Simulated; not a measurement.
# Simulated STM of Pt(110)-(1x2) missing row, part 2 of 3

Aim: Tersoff-Hamann images and vacuum spectra of Pt(110)-(1x2) missing row.

Plane-wave DFT, PBE-D3(BJ), built-in PAW (the session's first sound run).

So far, work function, upper face (eV): step 2 (relaxation) 5.35.

### 3. Band densities for the images

This step: plane-wave DFT, PBE-D3(BJ), built-in PAW; Tersoff-Hamann images.

In the Tersoff-Hamann model the current follows the density of the states between the Fermi level and the bias, at the tip's place. That density is a faint tail, so the mesh is dense, empty bands are added and converged tightly, and narrow windows give the spectrum.

input.yaml

```yaml
crystal:
  lattice:
    - [7.84, 0.0, 0.0]
    - [0.0, 2.7718585823, 0.0]
    - [0.0, 0.0, 22.5437171645]
  atoms:
    - { symbol: Pt, position: [0.0, 0.0, 0.3770451846] }
    - { symbol: Pt, position: [0.5, 0.0, 0.3770451846] }
    - { symbol: Pt, position: [0.25, 0.5, 0.4385225923] }
    - { symbol: Pt, position: [0.75, 0.5, 0.4385225923] }
    - { symbol: Pt, position: [0.0, 0.0, 0.4975416715] }
    - { symbol: Pt, position: [0.5, 0.0, 0.5066161888] }
    - { symbol: Pt, position: [0.2570088238, 0.5, 0.5653993493] }
    - { symbol: Pt, position: [0.7429911762, 0.5, 0.5653993493] }
    - { symbol: Pt, position: [0.0, 0.0, 0.6160446868] }
kpoints:
  mp_grid: { grid: [8, 22, 1] }
hamiltonian:
  xc: pbe
  dispersion: d3bj
scf:
  occupations: { method: fermi_dirac, width: 0.05 }
  convergence: { dr2_threshold: 1.0e-09 }
  n_extra_bands: 20
efield:
  axis: 3
  dipole_correction: true
  ramp_position: 0.97
  ramp_width: 0.06
output:
  band_densities:
    - { e_range: [-0.1, 0] }
    - { e_range: [-0.5, 0] }
    - { e_range: [-1.0, 0] }
    - { e_range: [0, 0.1] }
    - { e_range: [0, 0.5] }
    - { e_range: [0, 1.0] }
    - { e_range: [-2.0, -1.8] }
    - { e_range: [-1.8, -1.6] }
    - { e_range: [-1.6, -1.4] }
    - { e_range: [-1.4, -1.2] }
    - { e_range: [-1.2, -1.0] }
    - { e_range: [-1.0, -0.8] }
    - { e_range: [-0.8, -0.6] }
    - { e_range: [-0.6, -0.4] }
    - { e_range: [-0.4, -0.2] }
    - { e_range: [-0.2, 0.0] }
    - { e_range: [0.0, 0.2] }
    - { e_range: [0.2, 0.4] }
    - { e_range: [0.4, 0.6] }
    - { e_range: [0.6, 0.8] }
    - { e_range: [0.8, 1.0] }
    - { e_range: [1.0, 1.2] }
    - { e_range: [1.2, 1.4] }
    - { e_range: [1.4, 1.6] }
    - { e_range: [1.6, 1.8] }
    - { e_range: [1.8, 2.0] }
  band_residual_tolerance: 0.0001
  dos: { projected: true, e_range: [-5, 4] }
  write_potential: true
  write_density: true
  volumetric_format: npy
```

Run with:

```
$ dft run input.yaml --threads 4 --pin off --max-ram 6144MiB --backend cpu --events-out ev --progress --plain --runs-dir out
```

Numbers of over 12 decimals in the logs are rounded to 6 here.

What it wrote:

```text
[...]
Crystal: 9 atoms, lattice volume = 489.906 Å³
Basis set: ecut = 420 eV, 9561 PW (Γ)
Bands: 101, of which v1, the nominal top of the filled ones, is band 81 counted from 1 (80 counted from 0)
Symmetry: 4 space group operations
[...]
k-points: 60 of 176
[...]
SCF iter   1: F=—  HF=-112706.609802 eV  |F-HF|=—  |Δ(HF+E_count)|=         —  Δρ=6.91e-3  dr2=9.51e-1  ethr=1.77e-3  p=-0.017 e·Å  D=-6.41e-3 V/Å  ΔV_dip=0.14 eV  dr2_dipole=1.90e-1  V_vac-E_F(+/−)=5.22/5.08 eV  ⟨swp⟩=8.1  Hψ=26003  notcnv=0  defer=337
[...]
SCF iter  14: F=-112706.586635 eV  HF=-112706.586635 eV  |F-HF|=1.08e-9  |Δ(HF+E_count)|=   6.33e-9  Δρ=2.37e-7  dr2=5.06e-10  ethr=1.00e-12  p=-0.009 e·Å  D=-3.40e-3 V/Å  ΔV_dip=0.08 eV  dr2_dipole=2.88e-11  V_vac-E_F(+/−)=5.33/5.25 eV  ⟨swp⟩=20.5  Hψ=26305  notcnv=0
SCF 1 converged in 14 iterations: F = -112706.586635 eV  dr2 = 5.06e-10
[...]
SCF converged after 14 iterations
Free energy (F): -112706.586635 eV
[...]
Internal energy: -112706.455354 eV  (E = F + TS)
E sigma→0 (E₀):  -112706.520994 eV
Entropy (-TS):   -0.131281 eV (-14.587 meV/atom)
Fermi energy:    2.593303 eV
Dipole field:    D = -0.003405 V/Å  (p = -0.009218 e·Å, saw-weighted, corrected)
Work function:   Φ+ = 5.3286 eV   Φ− = 5.2519 eV
[...]
--- Band table (eV; the first three rows and the last of 60) ---
  k-point 0: bands = [... 77 lower, 2.0863, 2.2319, 2.3193, 2.4504, 2.5346, 2.6025, 2.6877, 2.8696, ... 16 higher]
  k-point 1: bands = [... 77 lower, 1.9870, 2.2368, 2.2665, 2.3572, 2.4078, 2.4999, 2.6814, 2.7630, ... 16 higher]
  k-point 2: bands = [... 77 lower, 1.8915, 2.1645, 2.1679, 2.2381, 2.2588, 2.4426, 2.6540, 2.7732, ... 16 higher]
  k-point 59: bands = [... 77 lower, 2.7731, 2.8840, 2.9439, 2.9890, 4.6112, 4.7373, 4.8294, 4.8557, ... 16 higher]
--- Band densities, each state counted as filled ---
  window                                       electrons  max residual (eV)  cut levels
  e_range: [-0.1, 0]                            1.306818             4.5e-6           0
  e_range: [-0.5, 0]                            8.079545             4.5e-6           0
  e_range: [-1, 0]                             17.295455             4.5e-6           0
  e_range: [0, 0.1]                             1.863636             1.6e-5           0
  e_range: [0, 0.5]                             6.363636             4.6e-5           0
  e_range: [0, 1]                               7.909091             4.6e-5           0
  e_range: [-2, -1.8]                           2.806818             2.5e-6           0
  e_range: [-1.8, -1.6]                         2.886364             2.9e-6           0
  e_range: [-1.6, -1.4]                         3.181818             2.9e-6           0
  e_range: [-1.4, -1.2]                         2.806818             2.3e-6           0
  e_range: [-1.2, -1]                           2.579545             2.8e-6           0
  e_range: [-1, -0.8]                           3.625000             2.8e-6           0
  e_range: [-0.8, -0.6]                         3.590909             2.6e-6           0
  e_range: [-0.6, -0.4]                         3.602273             2.7e-6           0
  e_range: [-0.4, -0.2]                         3.886364             2.9e-6           0
  e_range: [-0.2, 0]                            2.590909             4.5e-6           0
  e_range: [0, 0.2]                             3.795455             4.6e-5           0
  e_range: [0.2, 0.4]                           2.238636             3.9e-5           0
  e_range: [0.4, 0.6]                           0.761364             3.4e-5           0
  e_range: [0.6, 0.8]                           0.613636             3.3e-5           0
  e_range: [0.8, 1]                             0.500000             4.4e-5           0
  e_range: [1, 1.2]                             0.590909             3.2e-5           0
  e_range: [1.2, 1.4]                           0.625000             4.5e-5           0
  e_range: [1.4, 1.6]                           0.556818             3.3e-5           0
  e_range: [1.6, 1.8]                           0.465909             2.7e-5           0
  e_range: [1.8, 2]                             0.613636             3.5e-5           0
```

It took 85 s on 4 threads of Intel Xeon Platinum 8488C (Sapphire Rapids), shared host; peak memory 3.3 GiB.

Numbers from this step:

| Property | Result |
| --- | --- |
| energy at zero smearing | -112706.5210 eV |
| work function, upper face | 5.329 eV |
| work function, lower face | 5.252 eV |
| dipole along the normal | -0.009218 e·Å |
| decay constant at -0.1 V | 1.257 Å⁻¹ |
| decay constant at -0.5 V | 1.301 Å⁻¹ |
| decay constant at -1 V | 1.312 Å⁻¹ |
| decay constant at +0.1 V | 1.227 Å⁻¹ |
| decay constant at +0.5 V | 1.202 Å⁻¹ |
| decay constant at +1 V | 1.190 Å⁻¹ |
| step between the vacuum levels | 0.07675 eV |

Tip height over the top atom over a1 and a2. Constant current at the density 2.721e-07 e/Å^3, sample bias +0.1 V.

Ten even steps from '0' (3.78 Å) to '9' (5.33 Å):
```
999998776432000023467789999
999998776432000023467789999
999998776432000023467789999
999998776432000023467789999
999998776432000023467789999
999998776432000023467789999
999998776432000023467789999
999998766432000023466789999
999988766432000023466788999
999988766432000023466788999
999988766432000023466788999
999998766432000023466789999
999998776432000023467789999
999998776432000023467789999
999998776432000023467789999
999998776432000023467789999
999998776432000023467789999
999998776432000023467789999
999998776432000023467789999
999998776532000023567789999
```
Columns: a1 from 0 to 0.963; rows upwards: a2 from 0 to 0.95.

Tip height over the top atom over a1 and a2. Constant current at the density 1.202e-07 e/Å^3, sample bias -0.1 V.

Ten even steps from '0' (3.78 Å) to '9' (5.33 Å):
```
999998776432000023467789999
999998776432000023467789999
999998776432000023467789999
999998776432000023467789999
999998766432000023466789999
999998766432000023466789999
999998765432000023456789999
999998765432000023456789999
999988765432000023456788999
999988765432000023456788999
999988765432000023456788999
999998765432000023456789999
999998765432000023456789999
999998766432000023466789999
999998766432000023466789999
999998776432000023467789999
999998776432000023467789999
999998776432000023467789999
999998776432000023467789999
999998776432000023467789999
```
Columns: a1 from 0 to 0.963; rows upwards: a2 from 0 to 0.95.

Tip height over the top atom over a1 and a2. Constant current at the density 5.022e-05 e/Å^3, sample bias -0.5 V.

Values in Å, 12 rows by 16 columns, each cell a mean:
```
3.42 3.37 3.24 3.01 2.67 2.25 1.93 1.77 1.73 1.83 2.05 2.41 2.82 3.13 3.30 3.40
3.41 3.36 3.23 2.99 2.65 2.25 1.96 1.81 1.77 1.86 2.06 2.40 2.80 3.11 3.29 3.39
3.39 3.34 3.21 2.97 2.63 2.25 1.99 1.86 1.82 1.90 2.08 2.39 2.78 3.09 3.27 3.37
3.37 3.32 3.19 2.94 2.60 2.25 2.03 1.90 1.86 1.95 2.11 2.38 2.75 3.06 3.25 3.35
3.36 3.30 3.17 2.92 2.58 2.25 2.05 1.93 1.89 1.97 2.12 2.36 2.72 3.04 3.23 3.33
3.35 3.29 3.16 2.91 2.57 2.25 2.06 1.94 1.90 1.98 2.13 2.36 2.71 3.03 3.22 3.32
3.35 3.30 3.16 2.91 2.57 2.25 2.06 1.93 1.90 1.98 2.13 2.36 2.72 3.04 3.22 3.33
3.37 3.31 3.18 2.93 2.59 2.25 2.04 1.91 1.87 1.96 2.11 2.37 2.74 3.06 3.24 3.34
3.38 3.33 3.20 2.96 2.61 2.25 2.01 1.88 1.84 1.92 2.10 2.38 2.77 3.08 3.26 3.36
3.41 3.35 3.23 2.99 2.64 2.25 1.97 1.83 1.79 1.88 2.07 2.40 2.80 3.11 3.28 3.38
3.42 3.36 3.24 3.00 2.66 2.25 1.94 1.79 1.75 1.84 2.05 2.41 2.81 3.12 3.30 3.40
3.43 3.37 3.25 3.01 2.67 2.25 1.92 1.76 1.72 1.82 2.04 2.42 2.82 3.13 3.30 3.40
```
Columns: a1 from 0 to 0.963; rows upwards: a2 from 0 to 0.95.

Tip height over the top atom over a1 and a2. Constant current at the density 5.196e-07 e/Å^3, sample bias -1 V.

Ten even steps from '_' (4.21 Å) to '@' (5.30 Å):
```
@@@@@@@@%%%%##**++--::..________..::--++**##%%%%@@@@@@
@@@@@@@@%%%%##**++--::..________..::--++**##%%%%@@@@@@
@@@@@@@@%%%%##**++--::..________..::--++**##%%%%@@@@@@
@@@@@@@@%%%%##**++--::..________..::--++**##%%%%@@@@@@
@@@@@@@@%%%%##**++--::..________..::--++**##%%%%@@@@@@
@@@@@@@@%%%%##**++--::..________..::--++**##%%%%@@@@@@
@@@@@@@@%%%%##**++--::..________..::--++**##%%%%@@@@@@
@@@@@@@@%%%%##**++--::..________..::--++**##%%%%@@@@@@
@@@@@@@@%%####**++--::..________..::--++**####%%@@@@@@
@@@@@@@@%%####**++--::..________..::--++**####%%@@@@@@
@@@@@@@@%%####**++--::..________..::--++**####%%@@@@@@
@@@@@@@@%%%%##**++--::..________..::--++**##%%%%@@@@@@
@@@@@@@@%%%%##**++--::..________..::--++**##%%%%@@@@@@
@@@@@@@@%%%%##**++--::..________..::--++**##%%%%@@@@@@
@@@@@@@@%%%%##**++--::..________..::--++**##%%%%@@@@@@
@@@@@@@@%%%%##**++--::..________..::--++**##%%%%@@@@@@
@@@@@@@@%%%%##**++--::..________..::--++**##%%%%@@@@@@
@@@@@@@@%%%%##**++--::..________..::--++**##%%%%@@@@@@
@@@@@@@@%%%%##**++--::..________..::--++**##%%%%@@@@@@
@@@@@@@@%%%%##**++--::..________..::--++**##%%%%@@@@@@
```
Columns: a1 from 0 to 0.963; rows upwards: a2 from 0 to 0.95.

Density over a1 and a2. Constant height 5 Å over the top atom, sample bias -1 V.

Values in units of 1e-6 e/Å³, 12 rows by 16 columns, each cell a mean:
```
1.2 1.1 0.9 0.6 0.4 0.2 0.1 0.1 0.1 0.1 0.2 0.3 0.5 0.7 0.9 1.1
1.2 1.1 0.9 0.6 0.4 0.2 0.1 0.1 0.1 0.1 0.2 0.3 0.5 0.7 0.9 1.1
1.2 1.0 0.8 0.6 0.4 0.2 0.1 0.1 0.1 0.1 0.2 0.3 0.5 0.7 0.9 1.1
1.1 1.0 0.8 0.6 0.4 0.2 0.1 0.1 0.1 0.1 0.2 0.3 0.5 0.7 0.9 1.1
1.1 1.0 0.8 0.6 0.4 0.2 0.1 0.1 0.1 0.1 0.2 0.3 0.5 0.7 0.9 1.1
1.1 1.0 0.8 0.6 0.4 0.2 0.1 0.1 0.1 0.1 0.2 0.3 0.5 0.7 0.9 1.1
1.1 1.0 0.8 0.6 0.4 0.2 0.1 0.1 0.1 0.1 0.2 0.3 0.5 0.7 0.9 1.1
1.1 1.0 0.8 0.6 0.4 0.2 0.1 0.1 0.1 0.1 0.2 0.3 0.5 0.7 0.9 1.1
1.1 1.0 0.8 0.6 0.4 0.2 0.1 0.1 0.1 0.1 0.2 0.3 0.5 0.7 0.9 1.1
1.2 1.1 0.9 0.6 0.4 0.2 0.1 0.1 0.1 0.1 0.2 0.3 0.5 0.7 0.9 1.1
1.2 1.1 0.9 0.6 0.4 0.2 0.1 0.1 0.1 0.1 0.2 0.3 0.5 0.7 0.9 1.1
1.2 1.1 0.9 0.6 0.4 0.2 0.1 0.1 0.1 0.1 0.2 0.3 0.5 0.7 0.9 1.1
```
Columns: a1 from 0 to 0.963; rows upwards: a2 from 0 to 0.95.

The local density of states 4 A over the top atom by energy, zero at the Fermi level; values in e/(Å³ eV):

| energy (eV) | mean over the cell | over Pt (atom 9) |
| --- | --- | --- |
| -1.90 | 2.4e-6 | 6.2e-6 |
| -1.70 | 2.6e-6 | 4.9e-6 |
| -1.50 | 3.7e-6 | 9.0e-6 |
| -1.30 | 2.7e-6 | 5.0e-6 |
| -1.10 | 7.3e-6 | 1.8e-5 |
| -0.90 | 8.4e-6 | 2.1e-5 |
| -0.70 | 7.6e-6 | 1.8e-5 |
| -0.50 | 3.0e-6 | 6.3e-6 |
| -0.30 | 6.5e-6 | 1.8e-5 |
| -0.10 | 1.1e-5 | 3.0e-5 |
| -0.05 | 1.5e-5 | 4.2e-5 |
| 0.05 | 3.2e-5 | 8.9e-5 |
| 0.10 | 3.6e-5 | 9.5e-5 |
| 0.30 | 2.2e-5 | 5.2e-5 |
| 0.50 | 1.4e-5 | 3.2e-5 |
| 0.70 | 1.6e-5 | 3.4e-5 |
| 0.90 | 1.1e-5 | 2.3e-5 |
| 1.10 | 1.2e-5 | 2.4e-5 |
| 1.30 | 1.2e-5 | 2.4e-5 |
| 1.50 | 9.6e-6 | 1.9e-5 |
| 1.70 | 1.0e-5 | 2.1e-5 |
| 1.90 | 1.5e-5 | 3.2e-5 |

States from -1 to 0 eV. Planar mean of the window's density against height over the top atom:

| height over the top atom (Å) | planar mean of the window's density (e/Å³) |
| --- | --- |
| 1.50 | 0.00488 |
| 1.75 | 0.00255 |
| 2.00 | 0.00132 |
| 2.25 | 6.9e-4 |
| 2.50 | 3.6e-4 |
| 2.75 | 1.9e-4 |
| 3.00 | 9.9e-5 |
| 3.25 | 5.1e-5 |
| 3.50 | 2.7e-5 |
| 3.75 | 1.4e-5 |
| 4.00 | 7.2e-6 |
| 4.25 | 3.7e-6 |
| 4.50 | 1.9e-6 |
| 4.75 | 1.0e-6 |
| 5.00 | 5.2e-7 |
| 5.25 | 2.7e-7 |
| 5.50 | 1.4e-7 |
| 5.75 | 7.3e-8 |
| 6.00 | 3.8e-8 |
| 6.25 | 2.0e-8 |
| 6.50 | 1.0e-8 |
| 6.75 | 5.5e-9 |
| 7.00 | 2.9e-9 |

Projected DOS per atom over height of the atomic layer and energy from the Fermi level. Layers: Pt2 Pt2 Pt2 Pt2 Pt from below.

Values in states/eV, 22 rows by 5 columns, each cell a mean:
```
0.13 0.16 0.14 0.18 0.13
0.19 0.19 0.19 0.19 0.14
0.22 0.22 0.20 0.21 0.20
0.25 0.25 0.21 0.20 0.23
0.28 0.31 0.25 0.26 0.29
0.26 0.25 0.23 0.25 0.23
0.28 0.27 0.25 0.28 0.25
0.32 0.27 0.27 0.30 0.30
0.52 0.47 0.52 0.57 0.61
1.96 1.76 1.88 1.50 1.76
2.37 1.63 1.55 1.99 1.76
2.78 1.80 1.26 2.59 1.97
1.89 1.10 1.00 1.88 1.54
2.09 1.34 1.19 1.85 1.82
2.24 1.23 1.39 1.32 2.39
1.89 1.16 1.39 1.39 1.91
1.68 1.21 1.20 1.83 1.82
1.89 1.91 1.94 1.89 1.91
1.66 1.60 1.63 1.38 1.57
1.40 1.92 1.46 1.31 1.49
1.07 1.69 1.32 1.16 1.44
0.62 1.54 1.29 1.20 0.97
```
Columns: height of the atomic layer (Å) from 8.5 to 13.9 (not evenly spaced); rows upwards: energy from the Fermi level (eV) from -4.97 to 3.92.

Band density in the ca plane at fractional y = 0.000, with atoms of Pt within 0.2 Å of it.

Values in units of 1e-2 Å⁻³, 11 rows by 16 columns, each cell a mean:
```
0.0 0.0 0.0 0.1 1.0 3.9 2.3 1.2 4.7 1.6 2.4 2.8 1.0 0.1 0.0 0.0
0.0 0.0 0.0 0.0 0.2 0.7 0.2 0.1 0.7 0.1 0.1 0.4 0.2 0.0 0.0 0.0
0.0 0.0 0.0 0.0 0.0 0.1 0.1 0.1 0.0 0.1 0.1 0.0 0.0 0.0 0.0 0.0
0.0 0.0 0.0 0.0 0.1 0.4 0.1 0.1 0.1 0.1 0.1 0.0 0.0 0.0 0.0 0.0
0.0 0.0 0.0 0.0 0.4 3.1 2.2 0.2 1.3 0.8 0.1 0.0 0.0 0.0 0.0 0.0
0.0 0.0 0.0 0.0 0.5 4.7 3.4 0.3 2.5 1.4 0.1 0.0 0.0 0.0 0.0 0.0
0.0 0.0 0.0 0.0 0.4 2.1 1.2 0.1 0.7 0.4 0.1 0.0 0.0 0.0 0.0 0.0
0.0 0.0 0.0 0.0 0.1 0.2 0.1 0.1 0.0 0.1 0.1 0.0 0.0 0.0 0.0 0.0
0.0 0.0 0.0 0.0 0.1 0.1 0.1 0.1 0.0 0.1 0.1 0.1 0.1 0.0 0.0 0.0
0.0 0.0 0.0 0.0 0.3 1.4 0.4 0.1 1.5 0.2 0.3 0.8 0.4 0.0 0.0 0.0
0.0 0.0 0.0 0.1 1.4 5.1 3.7 2.1 6.5 2.7 3.4 3.9 1.3 0.1 0.0 0.0
```
Columns run along c (16.0 Å, from fractional 0.13 to 0.84 of the cell), rows up along a (7.8 Å). Atoms in or near the plane, at fractional coordinates: Pt at (0.38, 0.00), Pt at (0.38, 0.50), Pt at (0.50, 0.00), Pt at (0.51, 0.50), Pt at (0.62, 0.00).

Band density in the ca plane at fractional y = 0.000, with atoms of Pt within 0.2 Å of it.

Ten steps, logarithmic in the rise over the least value, from '0' (0.00 Å⁻³) to '9' (0.59 Å⁻³), each cell a mean:
```
00000000001246788851378887316888863200000000
00000000000135677631247874214777753100000000
00000000000123455310024542101345432100000000
00000000000011222111101221111112211000000000
00000000000001111112110001122111100000000000
00000000000001111111110000112110000000000000
00000000000112221011111111111110000000000000
00000000000134554310013443101110000000000000
00000000001246777752135775310000000000000000
00000000001357989973257777631000000000000000
00000000001358999974268888741000000000000000
00000000001357888862146776521000000000000000
00000000001235666531124664210000000000000000
00000000000123333100111231111110000000000000
00000000000011211111110000111110000000000000
00000000000001111112110001122111000000000000
00000000000001111011111111111111110000000000
00000000000012343200013431100123321000000000
00000000000124566520136763103566642100000000
00000000000236788741357876315888853100000000
00000000001246889862478887416888864200000000
```
Columns run along c (16.0 Å, from fractional 0.13 to 0.84 of the cell), rows up along a (7.8 Å). Atoms in or near the plane, at fractional coordinates: Pt at (0.38, 0.00), Pt at (0.38, 0.50), Pt at (0.50, 0.00), Pt at (0.51, 0.50), Pt at (0.62, 0.00).

Band density in the ca plane at fractional y = 0.000, with atoms of Pt within 0.2 Å of it.

Ten steps, logarithmic in the rise over the least value, from '0' (0.0 Å⁻³) to '9' (1.0 Å⁻³), each cell a mean:
```
00000000000246899962368876326998863200000000
00000000000136888751147874214777753100000000
00000000000124555420124542101345532100000000
00000000000012332111111221111122221000000000
00000000000011111122211001222111110000000000
00000000000011111112211001222211000000000000
00000000000112332111111221111111000000000000
00000000000134565420123553111110000000000000
00000000001246888752135775421100000000000000
00000000001357999973257887631000000000000000
00000000001358999974268888741000000000000000
00000000001257899863146786531000000000000000
00000000001235677631124664211110000000000000
00000000000123443211112332111111000000000000
00000000000011221111111111122211000000000000
00000000000001111122211001222111100000000000
00000000000011221112211111221112210000000000
00000000000123444211113332111234321000000000
00000000000135777631136764103566642100000000
00000000000246899852257875215888863100000000
00000000000246899862378887326898864200000000
```
Columns run along c (16.0 Å, from fractional 0.13 to 0.84 of the cell), rows up along a (7.8 Å). Atoms in or near the plane, at fractional coordinates: Pt at (0.38, 0.00), Pt at (0.38, 0.50), Pt at (0.50, 0.00), Pt at (0.51, 0.50), Pt at (0.62, 0.00).

By hand: a state at energy E under a flat barrier decays with κ = 0.512 √(barrier in eV) Å⁻¹. For the window at +0.1 V the mean barrier is 5.33 − (+0.05) = 5.28 eV, so κ = 1.18 Å⁻¹ for states at the zone centre; the fit gives 1.23 Å⁻¹. It is larger, as for states with momentum along the surface, which decay faster.

Over the biases and setpoints the corrugation runs from 0.98 to 1.9 Å.

(Continued in part 3 of 3.)

[Logs are printed without paths, hosts, clocks, repeated set-up lines and the standing remarks that a program may print on its own settings, such as how far it seeks lower states.]

[Hosts, paths, dates, database ids (printed as entryN), source tags and the programs' standing remarks are cut or masked in the printed files.]
